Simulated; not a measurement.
# Fe/AgBr/Fe: conductance against the thickness of the layer, part 2 of 9

Wanted: T(E), the conductance and its decay constant for Fe/AgBr/Fe. Both electrodes are Fe bcc(001) sqrt2 x sqrt2; the barrier is AgBr rock salt(001) (non-polar). In the first transport cell, after relaxation, the nearest pair of electrode and barrier is Fe–Br at 2.65 Å, along the normal, at the lower face and Fe–Br at 2.65 Å, along the normal, at the upper one. All share a net of side 4.13 Å, which strains the lower electrode by +3.2 % and the barrier by +0.0 %, against typed lattice constants near PBE's. The first steps treat the bulk electrodes alone.

PBE DFT, plane waves, PAW files (the session's first sound run).

So far: The structure; The strained electrode.

### Step 3. Relaxing the interfaces

System of this step: Fe/AgBr/Fe. The cell holds 22 atoms: 16 Fe, 3 Br and 3 Ag. Its edges and angles: a = 4.130 Å, b = 4.130 Å, c = 35.780 Å, α = 90.0°, β = 90.0°, γ = 90.0°. Vacuum lies along c.

The starting distances are typed guesses, too rough for a quantity that is exponential in distance. A short slab in vacuum serves: only the barrier and the layers next to it are taken over, and later cells can add or drop layers in the barrier's middle. The dipole correction removes the field that unlike faces would set up across the vacuum.

Contents of input.yaml:

```yaml
crystal:
  lattice:
    - [4.13, 0.0, 0.0]
    - [0.0, 4.13, 0.0]
    - [0.0, 0.0, 35.7797714779]
  atoms:
    - { symbol: Fe, position: [0.5, 0.0, 0.223590025], spin: 2.4 }
    - { symbol: Fe, position: [0.0, 0.5, 0.223590025], spin: 2.4 }
    - { symbol: Fe, position: [0.0, 0.0, 0.2622536914], spin: 2.4 }
    - { symbol: Fe, position: [0.5, 0.5, 0.2622536914], spin: 2.4 }
    - { symbol: Fe, position: [0.5, 0.0, 0.3009173578], spin: 2.4 }
    - { symbol: Fe, position: [0.0, 0.5, 0.3009173578], spin: 2.4 }
    - { symbol: Fe, position: [0.0, 0.0, 0.3395810242], spin: 2.4 }
    - { symbol: Fe, position: [0.5, 0.5, 0.3395810242], spin: 2.4 }
    - { symbol: Br, position: [0.0, 0.0, 0.418396508] }
    - { symbol: Ag, position: [0.5, 0.5, 0.418396508] }
    - { symbol: Br, position: [0.5, 0.5, 0.5] }
    - { symbol: Ag, position: [0.0, 0.0, 0.5] }
    - { symbol: Br, position: [0.0, 0.0, 0.581603492] }
    - { symbol: Ag, position: [0.5, 0.5, 0.581603492] }
    - { symbol: Fe, position: [0.0, 0.0, 0.6604189758], spin: 2.4 }
    - { symbol: Fe, position: [0.5, 0.5, 0.6604189758], spin: 2.4 }
    - { symbol: Fe, position: [0.5, 0.0, 0.6990826422], spin: 2.4 }
    - { symbol: Fe, position: [0.0, 0.5, 0.6990826422], spin: 2.4 }
    - { symbol: Fe, position: [0.0, 0.0, 0.7377463086], spin: 2.4 }
    - { symbol: Fe, position: [0.5, 0.5, 0.7377463086], spin: 2.4 }
    - { symbol: Fe, position: [0.5, 0.0, 0.776409975], spin: 2.4 }
    - { symbol: Fe, position: [0.0, 0.5, 0.776409975], spin: 2.4 }
magnetization:
  spin_polarized: true
kpoints:
  mp_grid: { grid: [6, 6, 1] }
scf:
  occupations: { method: fermi_dirac, width: 0.1 }
  max_iter: 150
hamiltonian:
  xc: pbe
efield:
  axis: 3
  dipole_correction: true
relax:
  f_tol: 0.04
  max_steps: 60
output:
  forces: true
```

Run with:

```
$ dft run input.yaml --threads 8 --pin off --max-ram 40960MiB --backend cuda --events-out ev --progress --plain --runs-dir out
```

Numbers of over 12 decimals in the logs are rounded to 6 here.

Output:

```text
[...]
Crystal: 22 atoms, lattice volume = 610.292 Å³
Basis set: ecut = 420 eV, 11895 PW (Γ), exchange–correlation on 60×60×480 points (8 copies of the dense FFT grid, shifted against one another)
Bands: 224, of which v1, the nominal top of the filled ones, is band 167 counted from 1 (166 counted from 0)
Symmetry: 8 space group operations
k-points: 10 of 36
[...]
Starting moments: Σ|m| = 38.4 μB on 16 of 22 sites
[...]
SCF iter   1: F=—  HF=-102797.128999 eV  |F-HF|=—  |Δ(HF+E_count)|=         —  Δρ=4.19e-2 (↑3.02e-2 ↓4.19e-2)  dr2=2.67e2  dr2_m=3.28e0  M=38.676 μB ∫|m|=39.468 μB  β_m=1.00  ethr=3.10e-3  p=-0.000 e·Å  D=-4.18e-14 V/Å  ΔV_dip=0.00 eV  dr2_dipole=9.85e-9  V_vac-E_F(+/−)=6.64/6.64 eV  ⟨swp⟩=7.4  Hψ=19342  notcnv=0  defer=220
[...]
efield: sawtooth ramp at fractional position 0.9500 (placed from the atoms, in the widest stretch of the axis that holds none; the zero of the levels goes with the place), width 0.1000; the density the first Hamiltonian is built on has a dipole p = -0.000 e·Å; the dipole correction subtracts the counter field D = -4.18e-14 V/Å, which shifts the + side's vacuum level by +0.00 eV against the − side's; the planar-averaged density in the ramp window peaks in size at 1.8e-5 e/Å³
[...]
spin=Collinear: LDOS preconditioning applied to the charge; magnetization (m = ρ↑ − ρ↓) channel mixes plain (no charge-response kernel on spin).
SCF iter   2: F=—  HF=-102791.825461 eV  |F-HF|=—  |Δ(HF+E_count)|=    5.30e0  Δρ=2.29e-2 (↑2.29e-2 ↓1.54e-2)  dr2=5.67e1  dr2_m=5.78e-1  M=39.960 μB ∫|m|=41.433 μB  β_m=0.37  ethr=3.10e-3  p=0.000 e·Å  D=1.77e-6 V/Å  ΔV_dip=-0.00 eV  dr2_dipole=2.18e-6  V_vac-E_F(+/−)=5.50/5.50 eV  ⟨swp⟩=2.3  Hψ=7602  notcnv=0  defer=416
density mixer auto → msr1: a metal under ldos (density of states about μ 2.26 of a free-electron gas's, 172 screened modes)
[...]
SCF 1 converged in 12 iterations: F = -102800.875912 eV  dr2 = 4.35e-6
[...]
relax step   1: F+E_penalty+E_count = -102800.87591164 eV  Δ(F+E_penalty+E_count) = +0.000e0 eV  max|allowed force component| = 6.252e-1 eV/Å  Δτ_max = 0.0000 Å  (12 SCF iters, dr2 threshold 4.00e-5 eV, accepted)
[...]
SCF 2 converged in 9 iterations: F = -102801.020141 eV  dr2 = 7.73e-6
relax step   2: F+E_penalty+E_count = -102801.02014089 eV  Δ(F+E_penalty+E_count) = -1.442e-1 eV  max|allowed force component| = 3.613e-1 eV/Å  Δτ_max = 0.0790 Å  (9 SCF iters, dr2 threshold 2.44e-5 eV, accepted)
[...]
SCF 3 converged in 10 iterations: F = -102801.100407 eV  dr2 = 6.05e-7
[...]
relax step   3: F+E_penalty+E_count = -102801.10040747 eV  Δ(F+E_penalty+E_count) = -8.027e-2 eV  max|allowed force component| = 4.697e-2 eV/Å  Δτ_max = 0.1314 Å  (10 SCF iters, dr2 threshold 8.16e-6 eV, accepted)
[...]
SCF 4 converged in 11 iterations: F = -102801.102007 eV  dr2 = 2.53e-8
relax step   4: F+E_penalty+E_count = -102801.10200670 eV  Δ(F+E_penalty+E_count) = -1.599e-3 eV  max|allowed force component| = 2.373e-2 eV/Å  Δτ_max = 0.0216 Å  (11 SCF iters, accepted)
[...]
SCF converged after 11 iterations
[...]
Per-site moments (μB) at R_I (Å): [(2.896314, 1.003398), (2.896314, 1.003398), (2.392612, 1.005642), (2.354412, 1.003398), (2.433745, 0.995283), (2.433745, 0.995283), (2.927513, 1.024684), (2.735664, 0.995283), (0.040539, 1.094019), (0.036429, 1.109201), (0.00931288, 1.204645), (0.010077, 1.204645), (0.040539, 1.094017), (0.036429, 1.109199), (2.927512, 1.024684), (2.735665, 0.9952829617 [...]
Free energy (F): -102801.102007 eV
[...]
Internal energy: -102800.413259 eV  (E = F + TS)
E sigma→0 (E₀):  -102800.757633 eV
Entropy (-TS):   -0.688747 eV (-31.307 meV/atom)
Fermi energy:    6.094875 eV
Dipole field:    D = 0.000003 V/Å  (p = 0.000010 e·Å, saw-weighted, corrected)
Work function:   Φ+ = 3.8798 eV   Φ− = 3.8799 eV
Levels:          The Fermi level and band energies are counted from a zero that moves with the ramp; work functions are not
[...]
--- Forces (eV/Å), atoms counted from 1 ---
  atom   1  Fe     0.00000000     0.00000000     0.01242490
  atom   2  Fe     0.00000000     0.00000000     0.01242490
  atom   3  Fe     0.00000000     0.00000000     0.01328207
  atom   4  Fe     0.00000000     0.00000000     0.01230769
  atom   5  Fe    -0.00000000     0.00000000    -0.02368839
  atom   6  Fe    -0.00000000     0.00000000    -0.02368839
  atom   7  Fe    -0.00000000     0.00000000    -0.00298342
  atom   8  Fe     0.00000000     0.00000000    -0.00249864
  atom   9  Br     0.00000000     0.00000000     0.00498468
  atom  10  Ag     0.00000000     0.00000000    -0.00219283
  atom  11  Br     0.00000000     0.00000000     0.00000141
  atom  12  Ag     0.00000000     0.00000000    -0.00000062
  atom  13  Br    -0.00000000     0.00000000    -0.00499432
  atom  14  Ag    -0.00000000     0.00000000     0.00218426
  atom  15  Fe     0.00000000     0.00000000     0.00299054
  atom  16  Fe    -0.00000000     0.00000000     0.00252093
  atom  17  Fe     0.00000000     0.00000000     0.02373265
  atom  18  Fe     0.00000000     0.00000000     0.02373265
  atom  19  Fe    -0.00000000     0.00000000    -0.01331799
  atom  20  Fe    -0.00000000     0.00000000    -0.01234026
  atom  21  Fe     0.00000000     0.00000000    -0.01244145
  atom  22  Fe     0.00000000     0.00000000    -0.01244145
  max |Σ_I F_I| component: 1.08e-6 eV/Å
--- Relaxed structure (4 steps of the walk, 4 accepted, 0 SCFs on fresh bases) ---
  F+E_penalty+E_count = -102801.10200670 eV   max|allowed force component| = 2.373e-2 eV/Å
  atoms:
    - { symbol: Fe, position: [0.5, 0.0, 0.228866] }
    - { symbol: Fe, position: [0, 0.5, 0.228866] }
    - { symbol: Fe, position: [0, 0.0, 0.265083] }
    - { symbol: Fe, position: [0.5, 0.5, 0.264797] }
    - { symbol: Fe, position: [0.5, 0.0, 0.305456] }
    - { symbol: Fe, position: [0, 0.5, 0.305456] }
    - { symbol: Fe, position: [0, 0.0, 0.344046] }
    - { symbol: Fe, position: [0.5, 0.5, 0.340335] }
    - { symbol: Br, position: [0, 0.0, 0.418170] }
    - { symbol: Ag, position: [0.5, 0.5, 0.415488] }
    - { symbol: Br, position: [0.5, 0.5, 0.500000] }
    - { symbol: Ag, position: [0, 0.0, 0.500000] }
    - { symbol: Br, position: [0, 0.0, 0.581830] }
    - { symbol: Ag, position: [0.5, 0.5, 0.584512] }
    - { symbol: Fe, position: [0, 0.0, 0.655954] }
    - { symbol: Fe, position: [0.5, 0.5, 0.659665] }
    - { symbol: Fe, position: [0.5, 0.0, 0.694544] }
    - { symbol: Fe, position: [0, 0.5, 0.694544] }
    - { symbol: Fe, position: [0, 0.0, 0.734917] }
    - { symbol: Fe, position: [0.5, 0.5, 0.735204] }
    - { symbol: Fe, position: [0.5, 0.0, 0.771134] }
    - { symbol: Fe, position: [0, 0.5, 0.771134] }
```

It took 16 s on 1 × NVIDIA GB200 with 8 threads of Arm Neoverse V2, shared host; peak memory 1.5 GiB.

Relaxation path:

```csv
step,energy less that of the first step (eV),largest force component (eV/Å)
1,0.0000,0.6252
2,-0.1442,0.3613
3,-0.2245,0.0470
4,-0.2261,0.0237
```

Forces are held to the 8 operations that the run works with; a distortion that breaks them can't arise in this run.

The atoms that moved most (Å):

```csv
atom,dx,dy,dz,length
Fe1,0.000,0.000,0.189,0.189
Fe2,0.000,0.000,0.189,0.189
Fe21,0.000,0.000,-0.189,0.189
Fe22,0.000,0.000,-0.189,0.189
Fe18,0.000,0.000,-0.162,0.162
Fe17,0.000,0.000,-0.162,0.162
Fe6,0.000,0.000,0.162,0.162
Fe5,0.000,0.000,0.162,0.162
```

Final coordinates:

```cif
data_structure
_symmetry_space_group_name_H-M 'P 1'
_symmetry_Int_Tables_number 1
_cell_length_a 4.1300
_cell_length_b 4.1300
_cell_length_c 35.7798
_cell_angle_alpha 90.000
_cell_angle_beta 90.000
_cell_angle_gamma 90.000
_cell_volume 610.29
loop_
_atom_site_label
_atom_site_type_symbol
_atom_site_fract_x
_atom_site_fract_y
_atom_site_fract_z
_atom_site_occupancy
Fe1 Fe 0.50000 0.00000 0.22887 1
Fe2 Fe 0.00000 0.50000 0.22887 1
Fe3 Fe 0.00000 0.00000 0.26508 1
Fe4 Fe 0.50000 0.50000 0.26480 1
Fe5 Fe 0.50000 0.00000 0.30546 1
Fe6 Fe 0.00000 0.50000 0.30546 1
Fe7 Fe 0.00000 0.00000 0.34405 1
Fe8 Fe 0.50000 0.50000 0.34033 1
Br9 Br 0.00000 0.00000 0.41817 1
Ag10 Ag 0.50000 0.50000 0.41549 1
Br11 Br 0.50000 0.50000 0.50000 1
Ag12 Ag 0.00000 0.00000 0.50000 1
Br13 Br 0.00000 0.00000 0.58183 1
Ag14 Ag 0.50000 0.50000 0.58451 1
Fe15 Fe 0.00000 0.00000 0.65595 1
Fe16 Fe 0.50000 0.50000 0.65967 1
Fe17 Fe 0.50000 0.00000 0.69454 1
Fe18 Fe 0.00000 0.50000 0.69454 1
Fe19 Fe 0.00000 0.00000 0.73492 1
Fe20 Fe 0.50000 0.50000 0.73520 1
Fe21 Fe 0.50000 0.00000 0.77113 1
Fe22 Fe 0.00000 0.50000 0.77113 1
```

This step gave:

```yaml
free_energy: -102801.1020 eV
fermi_energy: 6.095 eV
total_moment: 42.79 μB
absolute_moment: 44.66 μB
work_function_upper_face: 3.880 eV
work_function_lower_face: 3.880 eV
dipole_moment: 1.00e-5 e·Å
dipole_field: 2.98e-6 V/Å
```

The largest force component on a free atom ends at 0.024 eV/Å. The work functions of the outer faces are 3.88 and 3.88 eV.

[end of part 2 of 9]

[Logs are printed without paths, hosts, clocks, repeated set-up lines and the standing remarks that a program may print on its own settings, such as how far it seeks lower states.]

[Hosts, paths, dates, database ids (printed as entryN), source tags and the programs' standing remarks are cut or masked in the printed files.]
